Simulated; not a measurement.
Records of electronic-structure calculations.

### A hypothetical structure for Ba6Mo

The structure is cubic, space group Fm-3m (No. 225). The conventional cell has a = 11.081 Å, b = 11.081 Å, c = 11.081 Å, α = 90.00°, β = 90.00°, γ = 90.00°. Nearest to Ba lie 8 Ba at 3.92 Å and 2 Mo at 3.92 Å. Nearest to Mo lie 12 Ba at 3.92 Å. Farther neighbours are not listed.

```
Ba Mo
1.0
     0.00000    5.54067    5.54067
     5.54067    0.00000    5.54067
     5.54067    5.54067    0.00000
Ba Mo
6 1
Cartesian
  0.0000 2.7703 2.7703
  5.5407 2.7703 2.7703
  2.7703 0.0000 2.7703
  2.7703 2.7703 0.0000
  2.7703 5.5407 2.7703
  2.7703 2.7703 5.5407
  0.0000 0.0000 0.0000
```

* method: DFT, PBE, plane-wave PAW, files of the set soft_1, scalar-relativistic, no spin, cell and ions relaxed at zero pressure; PAW set soft_1 (and 1 further level or step)
* program: unnamed code
* settings of one run: cutoff 420 eV, 4×4×4 k-mesh, Fermi-Dirac occupations, smearing width 0.05 eV, PAW set soft 1
* cost: 2 runs, 26 s in all on 4 threads of AMD EPYC 7B13 (Zen 3), shared host (the runs of this entry)
* notes: Bands cross the Fermi level, so it is a metal or semimetal at this level. Spin-orbit coupling is left out, which can matter for elements this heavy. The runs have no spin, and magnetism wasn’t tested.
* space group, relaxed: Fm-3m
* conventional cell: a = 11.081, b = 11.081, c = 11.081 Å; α = 90.0°, β = 90.0°, γ = 90.0°
* volume per atom: 48.60 Å³ (guess 52.34)

Ba6Mo relaxes to Fm-3m with a = 11.081, b = 11.081 and c = 11.081 Å. The guessed volume was 8 % too large.

[Logs are printed without paths, hosts, clocks, repeated set-up lines and the standing remarks that a program may print on its own settings, such as how far it seeks lower states.]

[Hosts, paths, dates, database ids (printed as entryN), source tags and the programs' standing remarks are cut or masked in the printed files.]
